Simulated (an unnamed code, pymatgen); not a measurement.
# An unknown phase: cell and symmetry from its lines

A single-phase powder gives the lines below with neutrons of λ = 1.909 Å. It contains Zr and Mg. Its calculated density is 2.58 g/cm³.

The pattern is calculated, not measured: kinematic powder neutron diffraction, constant wavelength, bound coherent scattering lengths of natural elements, Lorentz factor 1/(sin² θ cos θ), nuclear scattering alone (pymatgen; isotropic B of 0.25 Å² (Zr) and 0.39 Å² (Mg)). Listed are lines of intensity 1 or more between 10° and 90°.

```
2θ (°)      I
23.326    1.7
38.553   27.6
45.549  100.0
47.697   36.9
55.662    3.6
69.750   20.4
74.670   60.4
82.637   59.7
87.340    1.1
```

Q: What are the crystal system, the lattice parameters and the possible space groups?

Take 1/d² = (2 sin θ/λ)² for each line. The values are whole multiples N of one number, 0.014952 Å⁻², so the metric is cubic with N = h² + k² + l².

```
2θ (°)  1/d² (Å⁻²)   N       hkl  a = d√N (Å)
23.326     0.04486   3       111       8.1781
38.553     0.11962   8       220       8.1779
45.549     0.16448  11       311       8.1779
47.697     0.17943  12       222       8.1779
55.662     0.23924  16       400       8.1779
69.750     0.35885  24       422       8.1780
74.670     0.40371  27  511, 333       8.1780
82.637     0.47847  32       440       8.1780
87.340     0.52334  35       531       8.1779
```

Cell: a = 8.1780 Å; volume 546.9 Å³.

All indices obey h, k, l all odd or all even, so the lattice is face-centred (F). The space group sets no further condition on zones or rows. Absences alone leave F23, Fm-3, F432, F-43m and Fm-3m; intensities must choose among them. The listed lines don't settle it: they also obey conditions that the true group lacks (for one, 0kl: k+l=4n), since the lines that break them are weak, overlapped or out of range. Groups such as Fd-3, Fd-3m and F4_132, each with conditions of its own, can't be excluded from this list.

The cell's mass is ρV/1.6605 = 851 u, which 4 × Mg5Zr (212.75 u each) matches.

Structure used (Mg5Zr, F-43m (no. 216)):

| site | atom | x | y | z |
| --- | --- | --- | --- | --- |
| 4a | Zr | 0 | 0 | 0 |
| 16e | Mg | 0.8741 | 0.3741 | 0.8741 |
| 4d | Mg | 1/4 | 1/4 | 3/4 |

A made-up structure: cell and coordinates come from a PBE relaxation of a made-up starting structure.

What the underlying runs cost (Mg5Zr), all on 4 threads of Intel Xeon Platinum 8488C (Sapphire Rapids), shared host:

| program | run | level | atoms | k-mesh | cutoff | wall time |
| --- | --- | --- | --- | --- | --- | --- |
| pymatgen | neutron powder pattern | – | – | – | – | 1.2 s |
| unnamed code | cell relaxation | PBE | 6 | 6×6×6 | 420 eV | 6.1 s |

[Logs are printed without paths, hosts, clocks, repeated set-up lines and the standing remarks that a program may print on its own settings, such as how far it seeks lower states.]

[A formula made up here can match a known compound.]
